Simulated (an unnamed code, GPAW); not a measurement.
## Cutoff, mesh and smearing for a 8-layer slab of Fe(100)

Wanted: a convergence study on the slab a 8-layer slab of Fe(100).

Method: unnamed-code plane waves; slab in vacuum with a dipole correction, relaxation, in the first sound run; inputs show where later runs differ, in GPAW 26.7.0 and the unnamed code.

### 1. The structure

The cell holds 8 atoms: 8 Fe. Cell: a = 2.870 Å, b = 2.870 Å, c = 24.045 Å, α = 90.0°, β = 90.0°, γ = 90.0°. Vacuum lies along c.

### 2. Relaxing the atoms

Forces are removed first; all later runs use this geometry. The lowest 4 atoms are held at bulk positions and keep their forces.

Contents of input.yaml:

```yaml
crystal:
  lattice:
    - [2.87, 0.0, 0.0]
    - [0.0, 2.87, 0.0]
    - [0.0, 0.0, 24.045]
  atoms:
    - { symbol: Fe, position: [0.5, 0.5, 0.2911208151], spin: 2.5 }
    - { symbol: Fe, position: [0.0, 0.0, 0.3508005822], spin: 2.5 }
    - { symbol: Fe, position: [0.5, 0.5, 0.4104803493], spin: 2.5 }
    - { symbol: Fe, position: [0.0, 0.0, 0.4701601164], spin: 2.5 }
    - { symbol: Fe, position: [0.5, 0.5, 0.5298398836], spin: 2.5 }
    - { symbol: Fe, position: [0.0, 0.0, 0.5895196507], spin: 2.5 }
    - { symbol: Fe, position: [0.5, 0.5, 0.6491994178], spin: 2.5 }
    - { symbol: Fe, position: [0.0, 0.0, 0.7088791849], spin: 2.5 }
magnetization:
  spin_polarized: true
kpoints:
  mp_grid: { grid: [11, 11, 1] }
hamiltonian:
  xc: pbe
scf:
  occupations: { method: fermi_dirac, width: 0.1 }
efield:
  axis: 3
  dipole_correction: true
  ramp_width: 0.05
relax:
  f_tol: 0.02
  max_steps: 60
  constraints: [{ sites: [0, 1, 2, 3] }]
output:
  write_potential: true
  write_density: true
  volumetric_format: npy
```

Launch:

```console
$ dft run input.yaml --threads 4 --pin off --max-ram 8192MiB --backend cpu --events-out ev --progress --plain --runs-dir out
```

Numbers of over 12 decimals in the logs are rounded to 6 here.

The program printed:

```text
Engine: dft, x86_64-unknown-linux-gnu
Pseudopotentials: kind: paw
Pseudopotential: Fe, paw, valence charge 16, recommended cutoff 420 eV (normal), Fe.paw
Functional definition: PBE
  parameter kappa = 0.804
  parameter beta = 0.066725
  exchange = pbe_x(kappa = kappa, mu = beta*pi^2/3)
  correlation = pbe_c(beta = beta)
Crystal: 8 atoms, lattice volume = 198.056 Å³
Basis set: ecut = 420 eV, 3877 PW (Γ), exchange–correlation on 40×40×324 points (8 copies of the dense FFT grid, shifted against one another)
Bands: 89, of which v1, the nominal top of the filled ones, is band 64 counted from 1 (63 counted from 0)
Symmetry: 8 space group operations
k-points: 21 of 121
Non-local potential: Fe, projectors of the file, l = 0: 3, l = 1: 2, l = 2: 3, l = 3: 1
PAW form: soft (Blöchl's): semilocal exchange-correlation on the pseudo side does not see the compensation charge
PAW one-centre angular grid: Fe, 590 points (default); XC on 64 Gauss nodes
Initial density: superposition of atomic densities (neutral atoms: chi_scale 0, normalization atom)
Starting moments: Σ|m| = 20 μB on 8 of 8 sites
Initial wavefunctions: pseudopotential atomic-orbital guess
Functional: x = pbe(κ = 0.804, μ = 0.219515), c = pbe(β = 0.066725)
SCF iter   1: F=—  HF=-35840.343032 eV  |F-HF|=—  |Δ(HF+E_count)|=         —  Δρ=5.50e-2 (↑2.20e-2 ↓5.50e-2)  dr2=2.53e1  dr2_m=1.39e0  M=19.542 μB ∫|m|=19.782 μB  β_m=1.00  ethr=3.10e-3  p=0.000 e·Å  D=5.26e-13 V/Å  ΔV_dip=-0.00 eV  dr2_dipole=2.44e-7  V_vac-E_F(+/−)=7.59/7.59 eV  ⟨swp⟩=8.2  Hψ=16789  notcnv=0  defer=118
Mixer restart at iter 1: flushing history
efield: sawtooth ramp at fractional position 0.9750 (placed from the atoms, in the widest stretch of the axis that holds none; the zero of the levels goes with the place), width 0.0500; the density the first Hamiltonian is built on has a dipole p = 0.000 e·Å; the dipole correction subtracts the counter field D = 5.26e-13 V/Å, which shifts the + side's vacuum level by -0.00 eV against the − side's; the planar-averaged density in the ramp window peaks in size at 2.2e-5 e/Å³
preconditioner: auto → LDOS  [metal: Δε(μ)=0.004 eV  Ē_g=6.615 eV  σ=0.100 eV  W_gap=0.01  n_scr=54 (ndim 8)  ℏωp=21.1 eV  f_vac=0.456  D(μ)=10.56/eV (n_scr^D=94)]
spin=Collinear: LDOS preconditioning applied to the charge; magnetization (m = ρ↑ − ρ↓) channel mixes plain (no charge-response kernel on spin).
SCF iter   2: F=—  HF=-35837.387536 eV  |F-HF|=—  |Δ(HF+E_count)|=    2.96e0  Δρ=1.47e-2 (↑1.47e-2 ↓1.42e-2)  dr2=4.65e0  dr2_m=1.89e-1  M=19.770 μB ∫|m|=20.450 μB  β_m=0.35  ethr=3.10e-3  p=-0.000 e·Å  D=-3.01e-5 V/Å  ΔV_dip=0.00 eV  dr2_dipole=7.61e-7  V_vac-E_F(+/−)=5.92/5.92 eV  ⟨swp⟩=2.8  Hψ=6703  notcnv=0  defer=244
density mixer auto → msr1: a metal under ldos (density of states about μ 2.83 of a free-electron gas's, 54 screened modes)
SCF iter   3: F=—  HF=-35839.431914 eV  |F-HF|=—  |Δ(HF+E_count)|=    2.04e0  Δρ=7.82e-3 (↑7.82e-3 ↓5.24e-3)  dr2=5.05e-1  dr2_m=3.42e-2  M=19.775 μB ∫|m|=20.617 μB  β_m=0.45  ethr=3.10e-3  p=-0.000 e·Å  D=-1.81e-5 V/Å  ΔV_dip=0.00 eV  dr2_dipole=9.47e-8  V_vac-E_F(+/−)=4.75/4.75 eV  ⟨swp⟩=2.4  Hψ=4901  notcnv=0  defer=241
SCF iter   4: F=—  HF=-35840.914888 eV  |F-HF|=—  |Δ(HF+E_count)|=    1.48e0  Δρ=4.52e-3 (↑4.52e-3 ↓3.59e-3)  dr2=3.75e-2  dr2_m=1.99e-2  M=19.884 μB ∫|m|=20.815 μB  β_m=0.63  ethr=3.94e-4  p=-0.000 e·Å  D=-3.98e-6 V/Å  ΔV_dip=0.00 eV  dr2_dipole=1.33e-8  V_vac-E_F(+/−)=4.06/4.06 eV  ⟨swp⟩=2.7  Hψ=6188  notcnv=0  defer=236
SCF iter   5: F=—  HF=-35841.317942 eV  |F-HF|=—  |Δ(HF+E_count)|=         —  Δρ=7.08e-3 (↑7.08e-3 ↓3.87e-3)  dr2=6.84e-2  dr2_m=4.92e-2  M=20.292 μB ∫|m|=21.217 μB  β_m=0.63  ethr=2.93e-5  p=0.000 e·Å  D=1.99e-6 V/Å  ΔV_dip=-0.00 eV  dr2_dipole=7.29e-9  V_vac-E_F(+/−)=3.97/3.97 eV  ⟨swp⟩=2.5  Hψ=7712  notcnv=0  defer=245
SCF iter   6: F=—  HF=-35841.327269 eV  |F-HF|=—  |Δ(HF+E_count)|=   9.33e-3  Δρ=1.81e-3 (↑1.81e-3 ↓1.55e-3)  dr2=1.09e-2  dr2_m=1.95e-3  M=20.249 μB ∫|m|=21.198 μB  β_m=0.63  ethr=2.93e-5  p=0.000 e·Å  D=3.58e-6 V/Å  ΔV_dip=-0.00 eV  dr2_dipole=8.35e-9  V_vac-E_F(+/−)=3.83/3.83 eV  ⟨swp⟩=2.2  Hψ=7010  notcnv=0  defer=245
SCF iter   7: F=—  HF=-35841.329525 eV  |F-HF|=—  |Δ(HF+E_count)|=   2.26e-3  Δρ=1.82e-3 (↑1.82e-3 ↓7.41e-4)  dr2=4.34e-3  dr2_m=2.38e-3  M=20.270 μB ∫|m|=21.220 μB  β_m=0.58  ethr=8.55e-6  p=0.000 e·Å  D=2.15e-6 V/Å  ΔV_dip=-0.00 eV  dr2_dipole=1.00e-8  V_vac-E_F(+/−)=3.86/3.86 eV  ⟨swp⟩=3.0  Hψ=7972  notcnv=0  defer=246
SCF iter   8: F=—  HF=-35841.328490 eV  |F-HF|=—  |Δ(HF+E_count)|=   1.03e-3  Δρ=8.66e-4 (↑8.66e-4 ↓4.96e-4)  dr2=6.73e-4  dr2_m=7.35e-4  M=20.277 μB ∫|m|=21.229 μB  β_m=0.73  ethr=3.39e-6  p=0.000 e·Å  D=8.37e-7 V/Å  ΔV_dip=-0.00 eV  dr2_dipole=3.23e-11  V_vac-E_F(+/−)=3.86/3.86 eV  ⟨swp⟩=2.0  Hψ=5155  notcnv=0  defer=246
SCF iter   9: F=—  HF=-35841.328345 eV  |F-HF|=—  |Δ(HF+E_count)|=   1.46e-4  Δρ=2.17e-4 (↑2.17e-4 ↓1.38e-4)  dr2=3.66e-5  dr2_m=4.88e-5  M=20.281 μB ∫|m|=21.235 μB  β_m=0.86  ethr=5.26e-7  p=-0.000 e·Å  D=-2.48e-8 V/Å  ΔV_dip=0.00 eV  dr2_dipole=3.14e-9  V_vac-E_F(+/−)=3.87/3.87 eV  ⟨swp⟩=2.5  Hψ=6115  notcnv=0  defer=246
SCF iter  10: F=—  HF=-35841.328337 eV  |F-HF|=—  |Δ(HF+E_count)|=   7.59e-6  Δρ=7.88e-5 (↑2.58e-5 ↓7.88e-5)  dr2=1.55e-5  dr2_m=2.55e-6  M=20.284 μB ∫|m|=21.238 μB  β_m=0.83  ethr=2.86e-8  p=-0.000 e·Å  D=-1.73e-7 V/Å  ΔV_dip=0.00 eV  dr2_dipole=1.45e-8  V_vac-E_F(+/−)=3.87/3.87 eV  ⟨swp⟩=2.1  Hψ=6566  notcnv=0  defer=246
SCF iter  11: F=—  HF=-35841.328340 eV  |F-HF|=—  |Δ(HF+E_count)|=   3.04e-6  Δρ=7.71e-5 (↑7.71e-5 ↓4.53e-5)  dr2=1.70e-5  dr2_m=2.23e-6  M=20.286 μB ∫|m|=21.240 μB  β_m=0.59  ethr=1.21e-8  p=0.000 e·Å  D=2.90e-7 V/Å  ΔV_dip=-0.00 eV  dr2_dipole=4.69e-8  V_vac-E_F(+/−)=3.88/3.88 eV  ⟨swp⟩=2.6  Hψ=6671  notcnv=0  defer=246
SCF iter  12: F=—  HF=-35841.328336 eV  |F-HF|=—  |Δ(HF+E_count)|=   4.41e-6  Δρ=1.01e-5 (↑1.01e-5 ↓9.43e-6)  dr2=5.61e-7  dr2_m=1.00e-7  M=20.285 μB ∫|m|=21.239 μB  β_m=0.80  ethr=1.21e-8  p=-0.000 e·Å  D=-9.87e-8 V/Å  ΔV_dip=0.00 eV  dr2_dipole=2.89e-10  V_vac-E_F(+/−)=3.88/3.88 eV  ⟨swp⟩=2.6  Hψ=5994  notcnv=0  defer=246
SCF iter  13: F=-35841.328334 eV  HF=-35841.328336 eV  |F-HF|=1.55e-6  |Δ(HF+E_count)|=   1.37e-7  Δρ=1.34e-5 (↑1.34e-5 ↓1.25e-5)  dr2=1.51e-6  dr2_m=4.10e-8  M=20.285 μB ∫|m|=21.239 μB  ethr=4.39e-10  p=0.000 e·Å  D=1.14e-7 V/Å  ΔV_dip=-0.00 eV  dr2_dipole=1.25e-7  V_vac-E_F(+/−)=3.88/3.88 eV  ⟨swp⟩=8.0  Hψ=26393  notcnv=0
SCF 1 converged in 13 iterations: F = -35841.328334 eV  dr2 = 1.51e-6
[...]
SCF iter   7: F=—  HF=-35841.357167 eV  |F-HF|=—  |Δ(HF+E_count)|=   3.03e-5  Δρ=5.38e-5 (↑5.38e-5 ↓2.59e-5)  dr2=9.91e-6  dr2_m=1.57e-6  M=20.056 μB ∫|m|=20.971 μB  β_m=0.51  ethr=8.84e-8  p=-0.000 e·Å  D=-9.85e-5 V/Å  ΔV_dip=0.00 eV  dr2_dipole=5.24e-7  V_vac-E_F(+/−)=3.88/3.87 eV  ⟨swp⟩=2.8  Hψ=6342  notcnv=0  defer=251
SCF iter   8: F=—  HF=-35841.357166 eV  |F-HF|=—  |Δ(HF+E_count)|=   1.35e-6  Δρ=2.16e-5 (↑2.16e-5 ↓2.14e-5)  dr2=1.30e-6  dr2_m=6.94e-7  M=20.057 μB ∫|m|=20.971 μB  β_m=0.65  ethr=7.74e-9  p=-0.000 e·Å  D=-1.87e-4 V/Å  ΔV_dip=0.00 eV  dr2_dipole=5.77e-8  V_vac-E_F(+/−)=3.88/3.87 eV  ⟨swp⟩=2.5  Hψ=6054  notcnv=0  defer=251
SCF iter   9: F=—  HF=-35841.357166 eV  |F-HF|=—  |Δ(HF+E_count)|=   7.27e-7  Δρ=2.11e-5 (↑1.37e-5 ↓2.11e-5)  dr2=9.47e-6  dr2_m=9.52e-8  M=20.056 μB ∫|m|=20.970 μB  β_m=0.55  ethr=1.01e-9  p=-0.000 e·Å  D=-3.11e-4 V/Å  ΔV_dip=0.01 eV  dr2_dipole=5.84e-6  V_vac-E_F(+/−)=3.88/3.87 eV  ⟨swp⟩=2.5  Hψ=6379  notcnv=0  defer=251
SCF iter  10: F=-35841.357166 eV  HF=-35841.357166 eV  |F-HF|=2.94e-7  |Δ(HF+E_count)|=   1.34e-7  Δρ=4.80e-6 (↑4.80e-6 ↓3.59e-6)  dr2=2.36e-7  dr2_m=5.61e-9  M=20.056 μB ∫|m|=20.970 μB  ethr=1.01e-9  p=-0.000 e·Å  D=-3.21e-4 V/Å  ΔV_dip=0.01 eV  dr2_dipole=8.35e-8  V_vac-E_F(+/−)=3.88/3.87 eV  ⟨swp⟩=9.0  Hψ=26224  notcnv=0
SCF 3 converged in 10 iterations: F = -35841.357166 eV  dr2 = 2.36e-7
relax step   3: F+E_penalty+E_count = -35841.35716581 eV  Δ(F+E_penalty+E_count) = -7.661e-3 eV  max|allowed force component| = 1.525e-2 eV/Å  Δτ_max = 0.0818 Å  (10 SCF iters, dr2 threshold 3.38e-6 eV, accepted)
iter 1 solved again at ethr=1.22e-10 eV; its pass at ethr=3.10e-3 eV (dr2=1.56e-7 eV) is discarded
SCF iter   1: F=—  HF=-35841.357166 eV  |F-HF|=—  |Δ(HF+E_count)|=         —  Δρ=4.50e-6 (↑4.50e-6 ↓2.84e-6)  dr2=1.56e-7  dr2_m=1.49e-8  M=20.056 μB ∫|m|=20.970 μB  β_m=1.00  ethr=1.22e-10  p=-0.000 e·Å  D=-3.21e-4 V/Å  ΔV_dip=0.01 eV  dr2_dipole=1.23e-7  V_vac-E_F(+/−)=3.88/3.87 eV  ⟨swp⟩=1.3  Hψ=9158  notcnv=0  defer=251
efield: sawtooth ramp at fractional position 0.9750 (handed on by an earlier solve), width 0.0500; the density the first Hamiltonian is built on has a dipole p = -0.000 e·Å; the dipole correction subtracts the counter field D = -3.21e-4 V/Å, which shifts the + side's vacuum level by +0.01 eV against the − side's; the planar-averaged density in the ramp window peaks in size at 2.1e-5 e/Å³
preconditioner: auto → LDOS  [metal: Δε(μ)=0.009 eV  Ē_g=6.251 eV  σ=0.100 eV  W_gap=0.02  n_scr=12 (ndim 8)  ℏωp=21.1 eV  f_vac=0.473  D(μ)=8.96/eV (n_scr^D=80)]
spin=Collinear: LDOS preconditioning applied to the charge; magnetization (m = ρ↑ − ρ↓) channel mixes plain (no charge-response kernel on spin).
SCF iter   2: F=—  HF=-35841.357166 eV  |F-HF|=—  |Δ(HF+E_count)|=   1.15e-8  Δρ=1.41e-6 (↑1.17e-6 ↓1.41e-6)  dr2=2.58e-8  dr2_m=1.65e-9  M=20.056 μB ∫|m|=20.970 μB  β_m=0.33  ethr=1.22e-10  p=-0.000 e·Å  D=-3.28e-4 V/Å  ΔV_dip=0.01 eV  dr2_dipole=2.56e-8  V_vac-E_F(+/−)=3.88/3.87 eV  ⟨swp⟩=1.5  Hψ=4012  notcnv=0  defer=251
density mixer auto → msr1: a metal under ldos (density of states about μ 2.67 of a free-electron gas's, 54 screened modes)
SCF iter   3: F=-35841.357166 eV  HF=-35841.357166 eV  |F-HF|=5.72e-8  |Δ(HF+E_count)|=   4.74e-9  Δρ=1.94e-6 (↑1.75e-6 ↓1.94e-6)  dr2=4.79e-8  dr2_m=3.05e-9  M=20.056 μB ∫|m|=20.970 μB  ethr=2.02e-11  p=-0.000 e·Å  D=-3.35e-4 V/Å  ΔV_dip=0.01 eV  dr2_dipole=1.79e-8  V_vac-E_F(+/−)=3.88/3.87 eV  ⟨swp⟩=7.5  Hψ=20439  notcnv=0
SCF 4 converged in 3 iterations: F = -35841.357166 eV  dr2 = 4.79e-8
relax step   4: F+E_penalty+E_count = -35841.35716604 eV  Δ(F+E_penalty+E_count) = -2.305e-7 eV  max|allowed force component| = 1.515e-2 eV/Å  Δτ_max = 0.0000 Å  (3 SCF iters, accepted)
NSCF: frozen V_eff on 21 k-points
the band table was solved once a step of the walk had ended and its energy, with any forces and stress, was formed, with the checks that follow a solve (19724 applications of the Hamiltonian). They found nothing against the state; the energy, forces and stress were not computed again (output.eigenvalues in the input reference)
WARN: The output density's exchange-correlation potential varies sharply where the density is thin. Do not read a vacuum level from v_tot or v_xc, or from such a field of the output density. On a cell that repeats whose density bears no net charge and no dipole along the vacuum's axis use v_es (v_loc + v_h of the components); under efield.dipole_correction with no amplitude use v_es + v_field, which holds any externa [...]
SCF converged after 3 iterations
Magnetization: 20.0563 μB (74.0281 up, 53.9719 down)
Absolute magnetization: 20.9709 μB (∫|ρ↑−ρ↓|, with the PAW one-centre terms)
Spin contamination: 0.3517 ħ² per cell (⟨S²⟩ above its minimum at these occupations)
Per-site moments (μB) at R_I (Å): [(2.978117, 1.025266), (2.420775, 1.025266), (2.439536, 1.025266), (2.293985, 1.013845), (2.243001, 1.013845), (2.412895, 1.017815), (2.334335, 1.005761), (2.927238, 1.005761)]
Free energy (F): -35841.357166 eV
Harris-Foulkes:  -35841.357166 eV  (|F-HF|=5.72e-8)
Internal energy: -35841.062385 eV  (E = F + TS)
E sigma→0 (E₀):  -35841.209776 eV
Entropy (-TS):   -0.294781 eV (-36.848 meV/atom)
Fermi energy:    6.579732 eV
Dipole field:    D = -0.000516 V/Å  (p = -0.000565 e·Å, saw-weighted, corrected)
Work function:   Φ+ = 3.8848 eV   Φ− = 3.8723 eV
Levels:          The Fermi level and band energies are counted from a zero that moves with the ramp; work functions are not
--- Per-component energies (eV) ---
  E_band       = -3224.789355
  E_kinetic    = 2789.074312
  E_local      = -220895.121013  (includes V_loc(G=0)·N_el)
  E_nonlocal   = 1765.447665
  E_hartree    = 108363.355967
  E_xc         = -935.000116
  E_vxc        = -1203.348897  (∫ρ·V_xc dr)
  E_paw        = -10940.790339  (= ΣΔE_a)
  E_vpaw       = -2407.644241  (= ΣTr[D̂ρ^β])
  E_aug_tail   = 0.006274  (compensation charges beyond the density's cutoff)
  E_efield     = 0.000000  (sawtooth field / dipole correction)
  E_vefield    = -0.003086  (∫n·V_field dr)
  E_ewald      = 84011.964864
  E_smearing   = -0.294781  (= −TS)
  E_closure    = -0.000000  (closes the sum)
  Σ components = -35841.357166   (vs F -35841.357166, Δ=0.00e0)
--- Forces (eV/Å), atoms counted from 1 ---
  atom   1  Fe     0.00000000     0.00000000     0.41016303
  atom   2  Fe    -0.00000000     0.00000000    -0.28957084
  atom   3  Fe    -0.00000000     0.00000000     0.05194404
  atom   4  Fe    -0.00000000     0.00000000    -0.19211237
  atom   5  Fe     0.00000000     0.00000000     0.01233264
  atom   6  Fe     0.00000000     0.00000000     0.00133698
  atom   7  Fe    -0.00000000     0.00000000    -0.00920291
  atom   8  Fe     0.00000000     0.00000000     0.01514789
  max |Σ_I F_I| component: 3.85e-5 eV/Å
--- Band table (eV; the first three rows and the last of 42) ---
  k-point 0 ↑: bands = [... 60 lower, 4.7240, 4.9615, 4.9741, 5.2778, 5.2778, 5.3853, 5.4275, 5.5136, ... 21 higher]
  k-point 1 ↑: bands = [... 60 lower, 4.8667, 5.0440, 5.0615, 5.1581, 5.2397, 5.3870, 5.4906, 5.6550, ... 21 higher]
  k-point 2 ↑: bands = [... 60 lower, 5.0643, 5.1412, 5.1530, 5.1870, 5.2017, 5.3133, 5.4786, 5.5436, ... 21 higher]
  k-point 20 ↓: bands = [... 60 lower, 8.1555, 8.2805, 8.3695, 8.3784, 8.4822, 8.5057, 8.5267, 8.5523, ... 21 higher]
--- Relaxed structure (4 steps of the walk, 4 accepted, 0 SCFs on fresh bases) ---
  F+E_penalty+E_count = -35841.35716604 eV   max|allowed force component| = 1.515e-2 eV/Å
  atoms:
    - { symbol: Fe, position: [0.5, 0.5, 0.291121] }
    - { symbol: Fe, position: [0.0, 0.0, 0.350801] }
    - { symbol: Fe, position: [0.5, 0.5, 0.410480] }
    - { symbol: Fe, position: [0.0, 0.0, 0.4701601164] }
    - { symbol: Fe, position: [0.5, 0.5, 0.527823] }
    - { symbol: Fe, position: [0, 0.0, 0.586192] }
    - { symbol: Fe, position: [0.5, 0.5, 0.645844] }
    - { symbol: Fe, position: [0.0, 0.0, 0.702049] }
```

Run time: 70 s. Hardware: 4 threads of Intel Xeon Platinum 8488C (Sapphire Rapids), shared host; peak memory 1 GiB; 4.4 min of CPU time.

Relaxation path:

```csv
step,energy less that of the first step (eV),largest force component (eV/Å)
1,0.0000,0.4148
2,-0.0212,0.2324
3,-0.0288,0.0152
4,-0.0288,0.0151
```

The run keeps the 8 symmetry operations that it works with, so distortions that break them were not tested.

The atoms that moved most (Å):

```csv
atom,dx,dy,dz,length
Fe8,0.000,0.000,-0.164,0.164
Fe7,0.000,0.000,-0.081,0.081
Fe6,0.000,0.000,-0.080,0.080
Fe5,0.000,0.000,-0.049,0.049
```

Numbers from this step:

```yaml
free_energy: -35841.3572 eV
smearing_term_ts: 0.2948 eV
magnetization: 20.06 μB
absolute_magnetization: 20.97 μB
site_moments: 2.978, 2.421, 2.440, 2.294, 2.243, 2.413, 2.334, 2.927 μB
symmetry_operations: 8
upper_work_function: 3.885 eV
lower_work_function: 3.872 eV
dipole_along_the_normal: -5.65e-4 e·Å
dipole_field: -5.16e-4 V/Å
vacuum_level_above: 10.46 eV
vacuum_level_below: 10.45 eV
```

The electrostatic potential energy of an electron (with the applied field's), less the Fermi level, planar mean oscillates, so the rows of the table below give means over windows of 1.41 Å about each position, cut where the curve ends. Its maxima inside the range that stand out by 2 % of the span (Å: eV): 7.7: -6.88, 9.2: -6.85, 10.5: -6.80, 12.0: -7.56, 13.4: -7.32, 14.8: -6.83, 16.2: -8.39. Its minima: 7.0: -12.0, 8.5: -12.0, 9.8: -11.8, 11.3: -11.9, 12.6: -11.8, 14.1: -12.0, 15.6: -12.1, 16.9: -12.0.

Electrostatic potential energy of an electron (with the applied field's), less the Fermi level, planar mean against z; means over each step:

z (Å), electrostatic potential energy of an electron (with the applied field's), less the Fermi level, planar mean (eV) and a bar from the least value:
```
     0.70        3.9 ##############################
     2.11        3.9 ##############################
     3.52        3.9 ##############################
     4.93        3.5 #############################
     6.34       -4.3 #############
     7.75       -9.6 ##
     9.16       -9.5 ##
    10.57       -9.4 ##
    11.98       -9.9 #
    13.39       -9.7 #
    14.80       -9.5 ##
    16.21      -10.4 
    17.62       -3.4 ###############
    19.03        3.6 #############################
    20.44        3.9 ##############################
    21.85        3.9 ##############################
    23.26        3.9 ##############################
```

The valence density, planar mean (density) oscillates, so the rows of the table below give means over windows of 1.48 Å about each position, cut where the curve ends. Its maxima inside the range that stand out by 2 % of the span (Å: e/Å³): 7.0: 2.36, 8.5: 2.38, 9.8: 2.32, 11.3: 2.39, 12.8: 2.33, 14.1: 2.39, 15.6: 2.36, 16.9: 2.36. Its minima: 7.7: 0.506, 9.2: 0.519, 10.5: 0.519, 12.0: 0.563, 13.4: 0.547, 14.8: 0.511, 16.2: 0.609.

Table of valence density, planar mean by z; means over each step:

```csv
z (Å),density (e/Å³),rho spin (e/Å³)
2.22,2.1e-5,5.6e-6
3.70,6.5e-4,2.0e-4
5.18,0.0206,0.00697
6.66,1.13,0.226
8.14,1.34,0.202
9.62,1.34,0.199
11.10,1.34,0.188
12.58,1.35,0.185
14.06,1.34,0.197
15.54,1.35,0.193
17.02,1.24,0.237
18.50,0.0344,0.0119
19.98,0.00102,3.4e-4
21.46,3.1e-5,9.8e-6
```

Site moment by atom:

```csv
atom,site moment (μB)
Fe1,2.98
Fe2,2.42
Fe3,2.44
Fe4,2.29
Fe5,2.24
Fe6,2.41
Fe7,2.33
Fe8,2.93
```

The relaxation lowered the energy of the cell by 0.0288 eV.

(Part 1 of 3 ends here.)

[Logs are printed without paths, hosts, clocks, repeated set-up lines and the standing remarks that a program may print on its own settings, such as how far it seeks lower states.]

[Hosts, paths, dates, database ids (printed as entryN), source tags and the programs' standing remarks are cut or masked in the printed files.]
